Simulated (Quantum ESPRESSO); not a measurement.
# S K ELNES/XANES of CuS (Fm-3m) from DFT

Aim: the near-edge shape at the S K edge of CuS (Fm-3m), and what the core hole does to it.

Method: X-ray absorption near-edge structure, plane-wave PAW LDA, one-electron final states by a Lanczos continued fraction, in Quantum ESPRESSO 7.5.

## 1. Set-up

Symmetry: Fm-3m, No. 225, cubic system. Conventional cell: a = 4.880 Å, b = 4.880 Å, c = 4.880 Å, α = 90.00°, β = 90.00°, γ = 90.00°. Cu has 6 S at 2.44 Å nearest. S has 6 Cu at 2.44 Å nearest. Farther neighbours and most contacts between anions are not listed.

## 2. Ground state of the crystal

A plain self-consistent run shows whether there is a gap, which decides the set-up of the core-hole run.

The PAW data sets are made with ld1.x, with reconstruction data.

scf.in

```
&control
   calculation='scf', prefix='x', pseudo_dir='../pp', outdir='tmp', tprnfor=.true.
/
&system
   ibrav=0, nat=2, ntyp=2, nbnd=13
   ecutwfc=46, ecutrho=260
   occupations='smearing', smearing='mv', degauss=0.015
/
&electrons
   conv_thr=2.0e-08, electron_maxstep=120
   mixing_beta=0.5
/
ATOMIC_SPECIES
Cu 1.0 Cu.lda-dn-kjpaw.UPF
S3 1.0 S.lda-nl-kjpaw.UPF
CELL_PARAMETERS angstrom
  0.00000000 2.43990300 2.43990300
  2.43990300 0.00000000 2.43990300
  2.43990300 2.43990300 0.00000000
ATOMIC_POSITIONS crystal
Cu   0.00000000 0.00000000 0.00000000
S3   0.50000000 0.50000000 0.50000000
K_POINTS automatic
9 9 9 0 0 0
```

Launch:

```bash
$ OMP_NUM_THREADS=1 mpirun --oversubscribe --bind-to none -np 4 pw.x -nk 4 -in scf.in > scf.out
```

Log:

```text
     [... banner and references ...]
using ibrav=0 with symmetry is DISCOURAGED, use correct ibrav instead

     G-vector sticks info
     --------------------

     Using Slab Decomposition

     bravais-lattice index     =            0
     lattice parameter (alat)  =       6.5206  a.u.
     unit-cell volume          =     196.0398 (a.u.)^3
     number of atoms/cell      =            2
     number of atomic types    =            2
     number of electrons       =        17.00
     number of Kohn-Sham states=           13
     kinetic-energy cutoff     =      46.0000  Ry
     charge density cutoff     =     260.0000  Ry
     scf convergence threshold =      2.0E-08
     mixing beta               =       0.5000
     number of iterations used =            8  plain     mixing
     Exchange-correlation= SLA  PZ   NOGX NOGC
                           (   1   1   0   0   0   0   0)

     celldm(1)=   6.520583  celldm(2)=   0.000000  celldm(3)=   0.000000
     celldm(4)=   0.000000  celldm(5)=   0.000000  celldm(6)=   0.000000

     crystal axes: (cart. coord. in units of alat)
               a(1) = (   0.000000   0.707107   0.707107 )
               a(2) = (   0.707107   0.000000   0.707107 )
               a(3) = (   0.707107   0.707107   0.000000 )

     reciprocal axes: (cart. coord. in units 2 pi/alat)
               b(1) = ( -0.707107  0.707107  0.707107 )
               b(2) = (  0.707107 -0.707107  0.707107 )
               b(3) = (  0.707107  0.707107 -0.707107 )

     PseudoPot. #1 for Cu:     Pseudo is Projector augmented-wave + core cor, Zval = 11.0

     ../pp/S.lda-nl-kjpaw.UPF
     Pseudo is Projector augmented-wave + core cor, Zval =  6.0
     Shape of augmentation charge: PSQ
     Using radial grid of 1151 points,  4 beta functions with:
                l(1) =   0
                l(2) =   0
                l(3) =   1
                l(4) =   1
     Q(r) pseudized with 0 coefficients

     atomic species   valence    mass     pseudopotential
     Cu               11.00     1.00000     Cu( 1.00)
     S3                6.00     1.00000     S ( 1.00)

     48 Sym. Ops., with inversion, found

   Cartesian axes

     site n.     atom                  positions (alat units)
         1        Cu     tau(   1) = (   0.0000000   0.0000000   0.0000000  )
         2        S3     tau(   2) = (   0.7071068   0.7071068   0.7071068  )

     number of k points=    35  Marzari-Vanderbilt smearing, width (Ry)=  0.0150
                       cart. coord. in units 2pi/alat
        k(    1) = (   0.0000000   0.0000000   0.0000000), wk =   0.0027435
        k(    2) = (   0.0785674   0.0785674  -0.0785674), wk =   0.0219479
        k(    3) = (   0.1571348   0.1571348  -0.1571348), wk =   0.0219479
        k(    4) = (   0.2357023   0.2357023  -0.2357023), wk =   0.0219479
        k(    5) = (   0.3142697   0.3142697  -0.3142697), wk =   0.0219479
[...]
k(   33) = (  -0.0785674  -0.5499719   0.7071068), wk =   0.0658436
        k(   34) = (  -0.0000000  -0.4714045   0.6285394), wk =   0.0658436
        k(   35) = (  -0.0785674  -0.3928371   0.7071068), wk =   0.0658436

     Dense  grid:    13851 G-vectors     FFT dimensions: (  36,  36,  36)

     Smooth grid:     8363 G-vectors     FFT dimensions: (  30,  30,  30)

     Initial potential from superposition of free atoms

     starting charge      16.9998, renormalised to      17.0000
     Starting wfcs are   13 randomized atomic wfcs
     Checking if some PAW data can be deallocated...

     per-process dynamical memory:    19.8 Mb

     Self-consistent Calculation

     iteration #  1     ecut=    46.00 Ry     beta= 0.50
     Davidson diagonalization with overlap
     ethr =  1.00E-02,  avg # of iterations =  4.6

     Threshold (ethr) on eigenvalues was too large:
     Diagonalizing with lowered threshold

     Davidson diagonalization with overlap
[...]
iteration #  3     ecut=    46.00 Ry     beta= 0.50
     Davidson diagonalization with overlap
     ethr =  5.52E-04,  avg # of iterations =  2.0

     total energy              =    -271.81389166 Ry
     estimated scf accuracy    <       0.00105805 Ry

     iteration #  4     ecut=    46.00 Ry     beta= 0.50
     Davidson diagonalization with overlap
     ethr =  6.22E-06,  avg # of iterations =  3.9

     total energy              =    -271.81413958 Ry
     estimated scf accuracy    <       0.00037226 Ry

     iteration #  5     ecut=    46.00 Ry     beta= 0.50
     Davidson diagonalization with overlap
     ethr =  2.19E-06,  avg # of iterations =  1.7

     total energy              =    -271.81418787 Ry
     estimated scf accuracy    <       0.00000127 Ry

     iteration #  6     ecut=    46.00 Ry     beta= 0.50
     Davidson diagonalization with overlap
     ethr =  7.47E-09,  avg # of iterations =  4.5

     total energy              =    -271.81419048 Ry
     estimated scf accuracy    <       0.00000099 Ry

     iteration #  7     ecut=    46.00 Ry     beta= 0.50
     Davidson diagonalization with overlap
     ethr =  5.82E-09,  avg # of iterations =  1.4

     End of self-consistent calculation

          k = 0.0000 0.0000 0.0000 (  1037 PWs)   bands (ev):

    -5.2715   6.4802   6.4802   6.5436   6.5436   6.5436   8.6978   8.6978
     8.6978  13.0570  19.1281  19.1281  19.1281

          k = 0.0786 0.0786-0.0786 (  1007 PWs)   bands (ev):

    -5.1086   6.2462   6.2462   6.3146   6.5842   6.5842   7.9571   8.9788
     8.9788  13.8805  18.3024  19.1048  19.1048

          k = 0.1571 0.1571-0.1571 (  1019 PWs)   bands (ev):

    -4.6470   5.1560   5.7867   5.7867   6.7089   6.7089   7.3327   9.5517
     9.5517  14.7057  17.8698  17.9998  17.9999

          k = 0.2357 0.2357-0.2357 (  1044 PWs)   bands (ev):

    -3.9942   3.5622   5.3913   5.3913   6.8578   6.8578   7.2590  10.1179
    10.1179  14.2634  16.6342  16.6342  18.8032

          k = 0.3143 0.3143-0.3143 (  1038 PWs)   bands (ev):

    -3.4353   2.4590   5.1740   5.1740   6.9592   6.9592   7.2869  10.4904
    10.4904  13.7641  15.8149  15.8149  19.3938

          k = 0.1571 0.0000-0.0000 (  1006 PWs)   bands (ev):

[...]
k =-0.2357-0.3928 0.3928 (  1040 PWs)   bands (ev):

[...]
k =-0.1571-0.3143 0.3143 (  1038 PWs)   bands (ev):

[...]
k =-0.0786-0.2357 0.2357 (  1035 PWs)   bands (ev):

[...]
k =-0.0000-0.1571 0.1571 (  1007 PWs)   bands (ev):

[...]
k =-0.1571-0.4714 0.4714 (  1032 PWs)   bands (ev):

[...]
k = 0.3143 0.1571-0.0000 (  1030 PWs)   bands (ev):

[...]
k = 0.3928 0.2357-0.0786 (  1028 PWs)   bands (ev):

[...]
k = 0.4714 0.1571-0.0000 (  1032 PWs)   bands (ev):

[...]
k =-0.0786-0.5500 0.7071 (  1039 PWs)   bands (ev):

    -3.0616   3.7057   5.4472   5.5096   6.8790   7.0600   7.2432   7.2796
     7.7001  11.9368  16.1807  20.0877  21.5472

          k =-0.0000-0.4714 0.6285 (  1041 PWs)   bands (ev):

    -2.9472   3.9959   4.4878   5.3208   6.9102   7.0660   7.2200   7.4329
     7.8476  13.0246  16.9325  19.1290  19.8921

          k =-0.0786-0.3928 0.7071 (  1033 PWs)   bands (ev):

    -2.9496   3.9689   4.6286   4.9420   7.0317   7.0813   7.2847   7.3670
     7.8195  14.2760  17.2042  17.7340  19.2094

     the Fermi energy is     9.5075 ev

!    total energy              =    -271.81419064 Ry
     total all-electron energy =     -4100.889012 Ry
     estimated scf accuracy    <          3.2E-09 Ry
     smearing contrib. (-TS)   =      -0.00011967 Ry
     internal energy E=F+TS    =    -271.81407097 Ry

     The total energy is F=E-TS. E is the sum of the following terms:
     one-electron contribution =     -39.31254683 Ry
     hartree contribution      =      39.11301167 Ry
     xc contribution           =     -48.91485097 Ry
     ewald contribution        =     -93.65812271 Ry
     one-center paw contrib.   =    -129.04156213 Ry

     convergence has been achieved in   7 iterations

     Forces acting on atoms (cartesian axes, Ry/au):

     atom    1 type  1   force =    -0.00000000    0.00000000   -0.00000000
     atom    2 type  2   force =    -0.00000000   -0.00000000    0.00000000

     Total force =     0.000000     Total SCF correction =     0.000000

     XML data file, charge density, pseudopotentials, collected wavefunctions

=------------------------------------------------------------------------------=
   JOB DONE.
=------------------------------------------------------------------------------=
```

Elapsed: 2.7 s, on 4 MPI ranks of Arm Neoverse V2, shared host; peak memory 0.06 GiB.

Absorbing atoms carry a label of their own (element plus a letter or digit), as the spectrum program needs them as separate species.

The mesh shows no gap, so the system is treated as a metal and the core electron is put at the Fermi level (neutral cell).

## 3. Spectrum without a core hole, S atom 2

Without a hole the spectrum is the empty density of states of the right symmetry on the absorber, weighted by matrix elements. It needs only the small cell and serves as the baseline.

The absorber has 6 Cu at 2.44 Å (octahedral, site symmetry m-3m).

xspectra.in

```
&input_xspectra
   calculation='xanes_dipole', edge='K'
   prefix='x', outdir='tmp', xiabs=2, xe0=9.5075
   xonly_plot=.false., x_save_file='xanes.sav'
   xniter=3000, xcheck_conv=20, xerror=0.005
   xcoordcrys=.false., xepsilon(1)=1, xepsilon(2)=0, xepsilon(3)=0
/
&plot
   xnepoint=413, xemin=-10, xemax=45, terminator=.true., cut_occ_states=.true.
   xgamma=0.4
/
&pseudos
   filecore='../S.wfc'
/
&cut_occ
   cut_desmooth=0.1, cut_stepl=0.05, cut_stepu=0.05, cut_ierror=1e-5
/
10 10 10 0 0 0
```

Launch:

```bash
$ OMP_NUM_THREADS=1 mpirun --oversubscribe --bind-to none -np 4 xspectra.x -nk 4 -in xspectra.in > xspectra.out
```

Log:

```text
     [... banner and references ...]
Reading input_file

     calculation: xanes_dipole

     xepsilon  [cartesian coordinates]:   1.000000   0.000000   0.000000

     xonly_plot: FALSE
        => complete calculation: Lanczos + spectrum plot

     filecore (core-wavefunction file): ../S.wfc

     main plot parameters:
        cut_occ_states: TRUE
        gamma_mode:  constant
        -> using xgamma [eV]:  0.40
        xemin [eV]: -10.00
        xemax [eV]:  45.00
        xnepoint:  413
        xe0 [eV]:   9.507500 (energy zero read in input file)

[...]
Results of STEP 1 successfully written in x_save_file
     x_save_file name:
     ->  xanes.sav
     x_save_file version:  2

     ... End STEP 1 ...

     ... Begin STEP 2 ...

     The spectrum is calculated using the following parameters:
        xe0 [eV]:    9.5075
        the occupied states are elimintate from the spectrum
        xemin [eV]: -10.00
        xemax [eV]:  45.00
        xnepoint:  413
        constant broadening parameter [eV]:    0.400
        Core level energy [eV]:  -2472.
         (from electron binding energy of neutral atoms in X-ray data booklet)

     Cross-section successfully written in xanes.dat

     ... End STEP 2 ...

                                END JOB XSpectra
```

The job ended after 24 s (4 MPI ranks; peak memory 0.1 GiB).

The S K spectrum, S atom 2, no core hole (energy from the energy zero of the input (xe0, at the border of filled and empty states); intensity scaled to a mean of 1 over the first 20 eV; the points at xe0, where the cut of filled states can leave a spike, are interpolated):

| E (eV) | intensity |
| --- | --- |
| -2.0 | 0.09 |
| -1.5 | 0.13 |
| -1.0 | 0.22 |
| -0.5 | 0.47 |
| 0.0 | 1.31 |
| 0.5 | 1.88 |
| 1.0 | 1.21 |
| 1.5 | 0.51 |
| 2.0 | 0.31 |
| 2.5 | 0.30 |
| 3.0 | 0.33 |
| 3.5 | 0.39 |
| 4.0 | 0.55 |
| 4.5 | 0.70 |
| 5.0 | 0.83 |
| 5.5 | 0.85 |
| 6.0 | 0.73 |
| 6.5 | 0.85 |
| 7.0 | 1.21 |
| 7.5 | 1.22 |
| 8.0 | 1.42 |
| 8.5 | 1.48 |
| 9.0 | 1.83 |
| 9.5 | 2.16 |
| 10.0 | 2.18 |
| 10.5 | 1.71 |
| 11.0 | 1.28 |
| 11.5 | 0.97 |
| 12.0 | 0.96 |
| 12.5 | 1.03 |
| 13.0 | 0.98 |
| 13.5 | 0.95 |
| 14.0 | 0.99 |
| 14.5 | 0.76 |
| 15.0 | 0.68 |
| 15.5 | 0.81 |
| 16.0 | 0.68 |
| 16.5 | 0.59 |
| 17.0 | 0.79 |
| 17.5 | 0.84 |
| 18.0 | 0.97 |
| 18.5 | 0.98 |
| 19.0 | 0.84 |
| 19.5 | 1.01 |
| 20.0 | 0.97 |
| 20.5 | 0.91 |
| 21.0 | 0.79 |
| 21.5 | 0.72 |
| 22.0 | 0.73 |
| 22.5 | 0.83 |
| 23.0 | 0.77 |
| 23.5 | 0.67 |
| 24.0 | 0.59 |
| 24.5 | 0.51 |
| 25.0 | 0.49 |
| 25.5 | 0.68 |
| 26.0 | 0.88 |
| 26.5 | 0.89 |
| 27.0 | 0.63 |
| 27.5 | 0.71 |
| 28.0 | 0.75 |
| 28.5 | 0.79 |
| 29.0 | 0.86 |
| 29.5 | 0.80 |
| 30.0 | 0.76 |
| 30.5 | 0.87 |
| 31.0 | 0.74 |
| 31.5 | 0.53 |
| 32.0 | 0.45 |

Main maxima below 24 eV (height): 0.4 eV (1.92), 9.8 eV (2.24), 12.7 eV (1.06), 13.9 eV (1.02), 18.3 eV (1.01) and 19.6 eV (1.02). A K edge sees empty p states on the absorber.

## 4. Another broadening

The final state's lifetime shortens with energy, so measured features broaden above the edge; the saved Lanczos coefficients are redrawn with a width that grows.

xspectra_plot.in

```
&input_xspectra
   calculation='xanes_dipole', edge='K'
   prefix='x', outdir='tmp', xiabs=2, xe0=9.5075
   xonly_plot=.true., x_save_file='xanes.sav'
   xniter=3000, xcheck_conv=20, xerror=0.005
   xcoordcrys=.false., xepsilon(1)=1, xepsilon(2)=0, xepsilon(3)=0
/
&plot
   xnepoint=413, xemin=-10, xemax=45, terminator=.true., cut_occ_states=.true.
   gamma_mode='variable', gamma_energy(1)=4, gamma_energy(2)=25, gamma_value(1)=0.3, gamma_value(2)=2.5
/
&pseudos
   filecore='../S.wfc'
/
&cut_occ
   cut_desmooth=0.1, cut_stepl=0.05, cut_stepu=0.05, cut_ierror=1e-5
/
10 10 10 0 0 0
```

Launch:

```bash
$ OMP_NUM_THREADS=1 xspectra.x -in xspectra_plot.in > xspectra_plot.out
```

Log:

```text
     [... banner and references ...]
Reading input_file
     -------------------------------------------------------------------------

     calculation: xanes_dipole

     xonly_plot: TRUE
        => only the spectrum plot

     main plot parameters:
        cut_occ_states: TRUE
        gamma_mode:  variable
        -> first, constant up to point ( 4.00, 0.30) [eV]
        -> then, linear up to point (25.00, 2.50) [eV]
        -> finally, constant up to xemax
        xemin [eV]: -10.00
        xemax [eV]:  45.00
        xnepoint:  413
[...]
xemin [eV]: -10.00
        xemax [eV]:  45.00
        xnepoint:  413
        energy-dependent broadening parameter:
         -> first, constant up to point ( 4.00, 0.30) [eV]
         -> then, linear up to point (25.00, 2.50) [eV]
         -> finally, constant up to xemax
        Core level energy [eV]:  -2472.
         (from electron binding energy of neutral atoms in X-ray data booklet)

     Cross-section successfully written in xanes.dat

     -------------------------------------------------------------------------
                                END JOB XSpectra
     -------------------------------------------------------------------------
[key lines of the parts left out:]
Fermi level [eV]:   9.8557
```

Run time: 7.1 s. Hardware: 1 MPI rank; peak memory 0.1 GiB.

With a Lorentzian half width 0.3 eV up to 4 eV, rising linearly to 2.5 eV at 25 eV, the maxima are 0.4 eV (2.30), 5.2 eV (0.88), 9.6 eV (1.81) and 18.8 eV (0.87).

## 5. Supercell without a hole, the energy reference

The photon energy needs a difference of total energies, so the cell and mesh of the coming hole run are first run without a hole.

scf.in

```
&control
   calculation='scf', prefix='x', pseudo_dir='../pp', outdir='tmp', tprnfor=.true.
/
&system
   ibrav=0, nat=12, ntyp=2, nbnd=63
   ecutwfc=46, ecutrho=260
   occupations='smearing', smearing='mv', degauss=0.015
/
&electrons
   conv_thr=1.2e-07, electron_maxstep=120
   mixing_beta=0.5
/
ATOMIC_SPECIES
Cu 1.0 Cu.lda-dn-kjpaw.UPF
S 1.0 S.lda-nl-kjpaw.UPF
CELL_PARAMETERS angstrom
  2.43990300 4.87980600 2.43990300
  4.87980600 -2.43990300 -2.43990300
  -2.43990300 4.87980600 -2.43990300
ATOMIC_POSITIONS crystal
Cu   0.00000000 0.00000000 0.00000000
Cu   0.50000000 0.33333333 0.16666667
Cu   0.00000000 0.66666667 0.33333333
Cu   0.00000000 0.33333333 0.66666667
Cu   0.50000000 0.66666667 0.83333333
Cu   0.50000000 0.00000000 0.50000000
S    0.75000000 0.00000000 0.75000000
S    0.25000000 0.33333333 0.91666667
S    0.75000000 0.66666667 0.08333333
S    0.75000000 0.33333333 0.41666667
S    0.25000000 0.66666667 0.58333333
S    0.25000000 0.00000000 0.25000000
K_POINTS automatic
5 5 5 0 0 0
```

Launch:

```bash
$ OMP_NUM_THREADS=1 mpirun --oversubscribe --bind-to none -np 4 pw.x -nk 4 -in scf.in > scf.out
```

Log:

```text
     [... banner and references ...]
[banner, memory and clock lines left out]
Found identity + (  0.5000  0.3333  0.1667) symmetry
     This is a supercell, fractional translations are disabled
     using ibrav=0 with symmetry is DISCOURAGED, use correct ibrav instead

     G-vector sticks info

     bravais-lattice index     =            0
     lattice parameter (alat)  =      11.2940  a.u.
     unit-cell volume          =    1176.2389 (a.u.)^3
[...]
atom    3 type  1   force =    -0.00003923    0.00000000    0.00003923
[...]
atom   11 type  2   force =     0.00000267   -0.00000006   -0.00000020
     atom   12 type  2   force =    -0.00000051    0.00000211   -0.00000051

     Total force =     0.000092     Total SCF correction =     0.000204
     SCF correction compared to forces is large: reduce conv_thr to get better values

     XML data file, charge density, pseudopotentials, collected wavefunctions
[key lines of the parts left out:]
!    total energy              =   -1630.88447931 Ry
the Fermi energy is     9.4568 ev
convergence has been achieved in  12 iterations
```

Run time: 1.8 min. Hardware: 4 MPI ranks; peak memory 0.24 GiB.

Reference energy: -334772.616 eV with the cores included.

(Continued in part 2 of 3.)

[Banner, clock and machine lines of the logs are left out without a mark of their own.]

[Logs are printed without paths, hosts, clocks, repeated set-up lines and the standing remarks that a program may print on its own settings, such as how far it seeks lower states.]

[Hosts, paths, dates, database ids (printed as entryN), source tags and the programs' standing remarks are cut or masked in the printed files.]

[Lists of maxima count a maximum above −3 eV only where it reaches 4 % of the highest in the window and stands out from its surroundings by 2 % of it (1.5 % where it reaches 55 %); shoulders and weaker maxima are passed over, and of the rest the first, up to two pre-edge ones and the few strongest are named.]
